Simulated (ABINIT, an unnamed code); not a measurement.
# LiBeH3 (Pm-3m): elastic constants by linear response

Wanted: the second derivatives of the energy of LiBeH3 (Pm-3m) by strain, field and displacement.

Program: ABINIT 10.8.3. Level of theory: DFT LDA, scalar-relativistic, plane waves, PseudoDojo norm-conserving pseudopotentials. Results are calculated unless marked as measured.

The structure was built from a prototype and need not be the compound's stable phase.

### Step 1. Set-up

Symmetry: Pm-3m, No. 221, cubic system. Conventional cell: a = 3.121 Å, b = 3.121 Å, c = 3.121 Å, α = 90.00°, β = 90.00°, γ = 90.00°. Nearest to Li lie 12 H at 2.21 Å. Be has 6 H at 1.56 Å nearest. Nearest to H lie 2 Be at 1.56 Å. Farther neighbours are not listed.

### Step 2. Relaxing the cell and atoms

The harmonic expansion starts where the forces on the atoms vanish, and stress shifts the frequencies, so cell and atoms are relaxed with tight thresholds.

The starting cell comes from a relaxation made beforehand in the unnamed code (LDA, PseudoDojo NC).

relax.abi reads:

```
# relaxation
ionmov 2
optcell 2
dilatmx 1.08
ntime 40
tolmxf 1.0d-05
tolvrs 1.0d-14
prtwf 0
prtden 0
chksymtnons 0

# basis, mesh and filling
ecut 38.0
ecutsm 0.5
ngkpt 8 8 8
nshiftk 1
shiftk 0.0 0.0 0.0
istwfk *1
occopt 1
nband 5
nstep 100
diemac 9.0
prtebands 0
prtgsr 0
useylm 1

# cell and atoms
acell 3*1.0 Angstrom
rprim 
    3.121431475 0.0 0.0
    0.0 3.121431475 0.0
    0.0 0.0 3.121431475
ntypat 3
znucl 3 4 1
natom 5
typat 1 2 3 3 3
xred 
    0.0 0.0 0.0
    0.5 0.5 0.5
    0.5 0.5 0.0
    0.5 0.0 0.5
    0.0 0.5 0.5
pp_dirpath "./pseudo"
pseudos "Li.upf, Be.upf, H.upf"
```

Launch:

```console
$ OMP_NUM_THREADS=1 mpirun -n 2 abinit relax.abi > relax.log
```

Numbers of over 12 decimals in the logs are rounded to 6 here.

relax.abo, the main output file:

```text
[banners, grids, parts of the stress and lines that vanish by symmetry left out]
- input  file    -> relax.abi
- output file    -> relax.abo
- root for input  files -> relaxi
[...]
Symmetries : space group Pm -3 m (#221); Bravais cP (primitive cubic)
[...]
mpw =        2945          nfft =       46656          nkpt =          35
[...]
== DATASET  1 ==================================================================
[...]
cutoff_energies: {ecut:  38.0, pawecutdg:  -1.0, }
[...]
ETOT  1  -22.676982150167    -2.268E+01 1.379E-01 7.628E+01
 ETOT  2  -22.696288897151    -1.931E-02 8.077E-08 2.273E+00
 ETOT  3  -22.696441968220    -1.531E-04 7.267E-07 5.016E-02
 ETOT  4  -22.696445896482    -3.928E-06 5.211E-08 1.560E-04
 ETOT  5  -22.696445903017    -6.534E-09 1.109E-10 6.340E-07
 ETOT  6  -22.696445903043    -2.578E-11 3.337E-13 8.008E-10
 ETOT  7  -22.696445903043    -8.278E-13 9.492E-15 5.491E-12
 ETOT  8  -22.696445903043     1.208E-13 3.539E-17 4.154E-14
 ETOT  9  -22.696445903043     4.547E-13 1.291E-19 3.195E-16
 At SCF step    9       vres2   =  3.19E-16 < tolvrs=  1.00E-14 =>converged.
[...]
sigma(1 1)= -1.18335489E-08  sigma(3 2)=  0.00000000E+00
  sigma(2 2)= -1.18335489E-08  sigma(3 1)=  0.00000000E+00
  sigma(3 3)= -1.18335489E-08  sigma(2 1)=  0.00000000E+00
[...]
convergence: {deltae:  4.547E-13, res2:  3.195E-16, residm:  1.291E-19, diffor: null, }
etotal    :  -2.26964459E+01
[...]
At Broyd/MD step   1, gradients are converged :
[...]
sigma(1 1)= -1.18335489E-08  sigma(3 2)=  0.00000000E+00
  sigma(2 2)= -1.18335489E-08  sigma(3 1)=  0.00000000E+00
  sigma(3 3)= -1.18335489E-08  sigma(2 1)=  0.00000000E+00
[...]
- sigma(1 1)= -3.48155029E-04  sigma(3 2)=  0.00000000E+00
- sigma(2 2)= -3.48155029E-04  sigma(3 1)=  0.00000000E+00
- sigma(3 3)= -3.48155029E-04  sigma(2 1)=  0.00000000E+00
[...]
fcart     -0.0000000000E+00 -0.0000000000E+00 -0.0000000000E+00
           strten     -1.1833548909E-08 -1.1833548907E-08 -1.1833548907E-08
================================================================================

[key lines of the parts left out:]
pressure_GPa:   3.4816E-04
Total energy (etotal) [Ha]= -2.26964459030428E+01
```

Wall time 6.3 s (2 MPI ranks of AMD EPYC 9R45, shared host); 12 s of CPU time.

Little changed from the start: no atom moved by 0.005 Å and no cell edge by 0.1 %.

Read from the output:

| Quantity | Value |
| --- | --- |
| volume per atom | 6.083 Å³ |
| pressure | 3.48e-4 GPa |

### Step 3. Self-consistent run for the response

The response is built on these wavefunctions, so the potential is converged far more tightly than an energy would need. The mesh is shifted off Γ, since shifted meshes converge sums over the zone faster. ecutsm smooths the kinetic energy at the cutoff, which the strain response needs since the basis changes with the cell.

gs.abi reads:

```
# ground state
tolvrs 1.0d-16
prtden 1
prtwf 1

# basis, mesh and filling
ecut 38.0
ecutsm 0.5
ngkpt 8 8 8
nshiftk 1
shiftk 0.5 0.5 0.5
istwfk *1
occopt 1
nband 5
nstep 100
diemac 9.0
prtebands 0
prtgsr 0
useylm 1

# cell and atoms
acell 3*1.0 Angstrom
rprim 
    3.121431477 0.0 0.0
    0.0 3.121431477 0.0
    0.0 0.0 3.121431477
ntypat 3
znucl 3 4 1
natom 5
typat 1 2 3 3 3
xred 
    0.0 0.0 0.0
    0.5 0.5 0.5
    0.5 0.5 0.0
    0.5 0.0 0.5
    0.0 0.5 0.5
pp_dirpath "./pseudo"
pseudos "Li.upf, Be.upf, H.upf"
```

Launch:

```console
$ OMP_NUM_THREADS=1 mpirun -n 2 abinit gs.abi > gs.log
```

gs.abo, the main output file:

```text
[banners, grids, parts of the stress and lines that vanish by symmetry left out]
- input  file    -> gs.abi
- output file    -> gs.abo
- root for input  files -> gsi
[...]
Symmetries : space group Pm -3 m (#221); Bravais cP (primitive cubic)
[...]
mpw =        2312          nfft =       46656          nkpt =          20
[...]
== DATASET  1 ==================================================================
[...]
cutoff_energies: {ecut:  38.0, pawecutdg:  -1.0, }
[...]
ETOT  1  -22.674813586080    -2.267E+01 1.037E-01 7.579E+01
 ETOT  2  -22.696405218906    -2.159E-02 4.702E-07 2.262E+00
 ETOT  3  -22.696555481415    -1.503E-04 5.069E-07 4.257E-02
 ETOT  4  -22.696558580468    -3.099E-06 4.383E-08 1.256E-04
 ETOT  5  -22.696558585973    -5.506E-09 1.058E-10 7.688E-07
 ETOT  6  -22.696558586014    -4.085E-11 2.513E-13 1.352E-09
 ETOT  7  -22.696558586014     2.274E-13 1.005E-14 6.983E-12
 ETOT  8  -22.696558586014    -3.340E-13 4.168E-17 4.943E-14
 ETOT  9  -22.696558586014     1.421E-13 1.427E-19 3.869E-17
 At SCF step    9       vres2   =  3.87E-17 < tolvrs=  1.00E-16 =>converged.
[...]
sigma(1 1)=  1.95851081E-06  sigma(3 2)=  0.00000000E+00
  sigma(2 2)=  1.95851081E-06  sigma(3 1)=  0.00000000E+00
  sigma(3 3)=  1.95851081E-06  sigma(2 1)=  0.00000000E+00
[...]
convergence: {deltae:  1.421E-13, res2:  3.869E-17, residm:  1.427E-19, diffor: null, }
etotal    :  -2.26965586E+01
[...]
sigma(1 1)=  1.95851081E-06  sigma(3 2)=  0.00000000E+00
  sigma(2 2)=  1.95851081E-06  sigma(3 1)=  0.00000000E+00
  sigma(3 3)=  1.95851081E-06  sigma(2 1)=  0.00000000E+00
[...]
- sigma(1 1)=  5.76213773E-02  sigma(3 2)=  0.00000000E+00
- sigma(2 2)=  5.76213773E-02  sigma(3 1)=  0.00000000E+00
- sigma(3 3)=  5.76213773E-02  sigma(2 1)=  0.00000000E+00
[...]
fcart     -0.0000000000E+00 -0.0000000000E+00 -0.0000000000E+00
           strten      1.9585108055E-06  1.9585108055E-06  1.9585108055E-06
================================================================================

[key lines of the parts left out:]
pressure_GPa:  -5.7621E-02
```

It took 4.4 s on 2 MPI ranks; 7.8 s of CPU time.

This step gave:

```
pressure : -0.05762 GPa
```

The cell stands at -0.058 GPa, close enough for phonons.

### Step 4. Empty bands

Empty bands on the ground state's density check that the gap assumed so far is there in this cell.

gap.abi reads:

```
# empty bands on the ground state's density
iscf -2
getden_filepath "gso_DEN"
tolwfr 1.0d-12
nbdbuf 2
prtwf 0

# basis, mesh and filling
ecut 38.0
ecutsm 0.5
ngkpt 8 8 8
nshiftk 1
shiftk 0.0 0.0 0.0
istwfk *1
occopt 1
nband 9
nstep 100
diemac 9.0
prtebands 0
prtgsr 0
useylm 1

# cell and atoms
acell 3*1.0 Angstrom
rprim 
    3.121431477 0.0 0.0
    0.0 3.121431477 0.0
    0.0 0.0 3.121431477
ntypat 3
znucl 3 4 1
natom 5
typat 1 2 3 3 3
xred 
    0.0 0.0 0.0
    0.5 0.5 0.5
    0.5 0.5 0.0
    0.5 0.0 0.5
    0.0 0.5 0.5
pp_dirpath "./pseudo"
pseudos "Li.upf, Be.upf, H.upf"
```

Launch:

```console
$ OMP_NUM_THREADS=1 mpirun -n 2 abinit gap.abi > gap.log
```

gap.abo, the main output file:

```text
[banners, grids, parts of the stress and lines that vanish by symmetry left out]
- input  file    -> gap.abi
- output file    -> gap.abo
- root for input  files -> gapi
[...]
Symmetries : space group Pm -3 m (#221); Bravais cP (primitive cubic)
[...]
mpw =        2320          nfft =       46656          nkpt =          35
[...]
== DATASET  1 ==================================================================
[...]
cutoff_energies: {ecut:  38.0, pawecutdg:  -1.0, }
[...]
-outvars: echo values of variables after computation
            acell      1.8897261259E+00  1.8897261259E+00  1.8897261259E+00 Bohr
================================================================================
```

Wall time 5.1 s (2 MPI ranks).

Read from the output:

```yaml
gap_on_the_k_mesh: 1.213 eV
```

In this cell the gap on the mesh is 1.2 eV, indirect (smallest direct 2.9 eV), so fixed occupations hold.

### Step 5. Zone-centre response

The derivative of the wavefunctions by k comes first, since the response to a field is built on it; then the field and the displacements that symmetry doesn't supply are solved at q = 0. Strain perturbations add the elastic tensor; with an inversion centre the piezoelectric one vanishes.

It reads the wavefunctions written in step 3.

dfpt_gamma.abi reads:

```
ndtset 2

# common to the responses
getwfk_filepath "gso_WFK"
kptopt 2
nqpt 1
qpt 0.0 0.0 0.0
asr 0
chneut 0

# d/dk
rfelfd1 2
rfdir1 1 1 1
iscf1 -3
tolwfr1 1.0d-20

# displacements, field, strain
rfphon2 1
rfatpol2 1 5
rfdir2 1 1 1
rfelfd2 3
getddk2 1
rfstrs2 3
tolvrs2 1.0d-10
prtwf2 0

# basis, mesh and filling
ecut 38.0
ecutsm 0.5
ngkpt 8 8 8
nshiftk 1
shiftk 0.5 0.5 0.5
istwfk *1
occopt 1
nband 5
nstep 100
diemac 9.0
prtebands 0
prtgsr 0
useylm 1

# cell and atoms
acell 3*1.0 Angstrom
rprim 
    3.121431477 0.0 0.0
    0.0 3.121431477 0.0
    0.0 0.0 3.121431477
ntypat 3
znucl 3 4 1
natom 5
typat 1 2 3 3 3
xred 
    0.0 0.0 0.0
    0.5 0.5 0.5
    0.5 0.5 0.0
    0.5 0.0 0.5
    0.0 0.5 0.5
pp_dirpath "./pseudo"
pseudos "Li.upf, Be.upf, H.upf"
```

Launch:

```console
$ OMP_NUM_THREADS=1 mpirun -n 2 abinit dfpt_gamma.abi > dfpt_gamma.log
```

dfpt_gamma.abo, the main output file:

```text
[banners, grids, parts of the stress and lines that vanish by symmetry left out]
- input  file    -> dfpt_gamma.abi
- output file    -> dfpt_gamma.abo
- root for input  files -> dfpt_gammai
[...]
DATASET    1 : space group Pm -3 m (#221); Bravais cP (primitive cubic)
[...]
nfft =       46656          nkpt =         256
[...]
DATASET    2 : space group Pm -3 m (#221); Bravais cP (primitive cubic)
[...]
nfft =       46656          nkpt =         256
[...]
== DATASET  1 ==================================================================
[...]
cutoff_energies: {ecut:  38.0, pawecutdg:  -1.0, }
[...]
-  1.00000   1.00000  180309                  znucl, zion, pspdat
[...]
Perturbation : derivative vs k along direction   1
[...]
-ETOT  1  -12.229632214584     -1.223E+01 4.172E+02 0.000E+00
 ETOT  2  -12.233759818669     -4.128E-03 9.697E-01 0.000E+00
 ETOT  3  -12.233761340696     -1.522E-06 1.775E-03 0.000E+00
 ETOT  4  -12.233761341642     -9.457E-10 2.193E-07 0.000E+00
 ETOT  5  -12.233761341643     -5.258E-13 4.570E-11 0.000E+00
[...]
At SCF step    8   max residual=  9.75E-21 < tolwfr=  1.00E-20 =>converged.
[...]
Perturbation : derivative vs k along direction   2
[...]
-ETOT  1  -12.229591543427     -1.223E+01 4.172E+02 0.000E+00
[...]
At SCF step    8   max residual=  9.75E-21 < tolwfr=  1.00E-20 =>converged.
[...]
Perturbation : derivative vs k along direction   3
[...]
-ETOT  1  -12.229632212230     -1.223E+01 4.172E+02 0.000E+00
[...]
At SCF step    8   max residual=  9.75E-21 < tolwfr=  1.00E-20 =>converged.
[...]
1        1       1.1107311361   -0.0000000000
     1        2       0.0000000000    0.0000000000
     1        3       0.0000000000    0.0000000000
     2        1       0.0000000000    0.0000000000
     2        2       1.1107311361    0.0000000000
     2        3       0.0000000000    0.0000000000
     3        1       0.0000000000    0.0000000000
     3        2       0.0000000000    0.0000000000
     3        3       1.1107311361   -0.0000000000
[...]
== DATASET  2 ==================================================================
[...]
cutoff_energies: {ecut:  38.0, pawecutdg:  -1.0, }
[...]
Perturbation : displacement of atom   1   along direction   1
[...]
-ETOT  1  0.396560     -1.179E+03 1.497E+01 2.857E+02
[...]
At SCF step    8       vres2   =  1.32E-12 < tolvrs=  1.00E-10 =>converged.
[...]
Perturbation : displacement of atom   2   along direction   1
[...]
-ETOT  1   2.934135     -2.745E+03 5.846E+01 2.144E+03
[...]
At SCF step    8       vres2   =  2.01E-12 < tolvrs=  1.00E-10 =>converged.
[...]
Perturbation : displacement of atom   3   along direction   1
[...]
-ETOT  1  0.956573     -3.644E+01 8.835E-02 5.578E+02
[...]
At SCF step    8       vres2   =  3.23E-13 < tolvrs=  1.00E-10 =>converged.
[...]
Perturbation : displacement of atom   3   along direction   3
[...]
-ETOT  1   2.920174     -3.967E+01 3.092E-01 2.145E+03
[...]
At SCF step    8       vres2   =  1.47E-12 < tolvrs=  1.00E-10 =>converged.
[...]
Perturbation : homogeneous electric field along direction   1
[...]
-ETOT  1  -100.00448940631     -1.000E+02 1.378E+00 2.076E+03
[...]
-ETOT  1   1.209225     -3.398E+01 1.453E+04 1.286E+03
[...]
-ETOT  1   1.209359     -3.398E+01 1.453E+04 1.286E+03
[...]
-ETOT  1   1.209225     -3.398E+01 1.453E+04 1.286E+03
[...]
-ETOT  1  0.452223     -1.851E+01 8.598E+03 1.838E+01
[...]
-ETOT  1  0.452224     -1.851E+01 8.598E+03 1.838E+01
[...]
At SCF step    7       vres2   =  4.75E-13 < tolvrs=  1.00E-10 =>converged.
[...]
-ETOT  1  0.452223     -1.851E+01 8.598E+03 1.838E+01
[...]
ETOT  6  0.443195     -6.938E-12 1.888E-11 1.646E-10
 ETOT  7  0.443195      1.776E-14 2.125E-13 4.766E-13
 At SCF step    7       vres2   =  4.77E-13 < tolvrs=  1.00E-10 =>converged.
[...]
Dielectric tensor, in cartesian coordinates,
[...]
1    7   1    7         6.4387528309        -0.0000000000
   1    7   2    7        -0.0000000000        -0.0000000000
   1    7   3    7        -0.0000000000        -0.0000000000
   2    7   1    7        -0.0000000000        -0.0000000000
   2    7   2    7         6.4387528309        -0.0000000000
   2    7   3    7        -0.0000000000        -0.0000000000
   3    7   1    7        -0.0000000000        -0.0000000000
   3    7   2    7        -0.0000000000        -0.0000000000
   3    7   3    7         6.4387528309        -0.0000000000
  Effective charges, in cartesian coordinates,
[...]
1    1   1    7         1.2379364108         0.0000000000
   2    1   1    7         0.0000000000         0.0000000000
   3    1   1    7         0.0000000000         0.0000000000
   1    2   1    7         2.1347788335         0.0000000000
   2    2   1    7         0.0000000000         0.0000000000
[...]
Effective charges, in cartesian coordinates,
[...]
Rigid-atom elastic tensor , in cartesian coordinates,
[...]
2    3   1    9         0.0000000000         0.0000000000
   2    3   2    9         0.0000000000         0.0000000000
   2    3   3    9        -0.0000000000         0.0000000000
   3    3   1    8        -0.0000000000         0.0000000000
   3    3   2    8        -0.0000000000         0.0000000000
   3    3   3    8         0.0000000000         0.0000000000
[...]
Rigid-atom proper piezoelectric tensor, in cartesian coordinates,
[...]
3    7   2    9         0.0000000000         0.0000000000
   3    7   3    9         0.0000000000         0.0000000000
  Phonon wavevector (reduced coordinates) :  0.00000  0.00000  0.00000
 Phonon energies in Hartree :
[...]
Phonon frequencies in cm-1    :
-  4.477822E-01  4.477826E-01  4.477833E-01  1.187293E+02  1.187293E+02
-  1.187293E+02  5.868721E+02  5.868721E+02  5.868721E+02  8.114478E+02
-  8.114478E+02  8.114478E+02  1.448117E+03  1.448117E+03  1.448117E+03
  Phonon at Gamma, with non-analyticity in the
[...]
Phonon energies in Hartree :
[...]
Phonon frequencies in cm-1    :
-  4.477822E-01  4.477826E-01  1.060049E+00  1.187293E+02  1.187293E+02
[...]
Phonon at Gamma, with non-analyticity in the
[...]
Phonon energies in Hartree :
[...]
Phonon frequencies in cm-1    :
[...]
Phonon at Gamma, with non-analyticity in the
[...]
Phonon energies in Hartree :
[...]
Phonon frequencies in cm-1    :
[...]
-  2.350307E+02  5.868721E+02  5.868721E+02  8.114478E+02  8.114478E+02
-  8.114478E+02  9.713815E+02  1.448117E+03  1.448117E+03  1.674470E+03
[...]
fcart2     0.0000000000E+00  0.0000000000E+00  0.0000000000E+00
           strten2     0.0000000000E+00  0.0000000000E+00  0.0000000000E+00
================================================================================
```

Run time: 2.6 min. Hardware: 2 MPI ranks.

Read from the output:

| Property | Result |
| --- | --- |
| miss of the charge sum rule | 0.03161 e |
| largest acoustic frequency at the zone centre before the sum rule | 0.45 cm⁻¹ |
| highest optical zone-centre mode (no LO-TO term) | 1448 cm⁻¹ |
| lowest optical zone-centre mode | 118.7 cm⁻¹ |
| mean high-frequency dielectric constant | 6.439 |
| largest Born charge in size (third of the trace) | 2.135 e |

Born charge (rows field, columns displacement), before the sum rule (e), principal values of the symmetric part by kind of site:

```csv
atom,atoms with these values,low,middle,high,mean
Li1,1,1.24,1.24,1.24,1.24
Be2,1,2.13,2.13,2.13,2.13
H3,3,-1.91,-0.72,-0.72,-1.11
```

In full for H3:

```
-0.72  0.00  0.00
 0.00 -0.72  0.00
 0.00  0.00 -1.91
```

High-frequency dielectric tensor:

```
6.44 0.00 0.00
0.00 6.44 0.00
0.00 0.00 6.44
```

The acoustic modes at Γ come out as far as 0.5 cm⁻¹ from zero, where they should vanish, a small numerical error; the Born charges miss their sum rule by 0.032 e, which is fair.

(Continued in part 2 of 3.)

[Host names and launcher messages were left out of these logs when they were recorded.]

[Logs are printed without paths, hosts, clocks, repeated set-up lines and the standing remarks that a program may print on its own settings, such as how far it seeks lower states.]

[Hosts, paths, dates, database ids (printed as entryN), source tags and the programs' standing remarks are cut or masked in the printed files.]
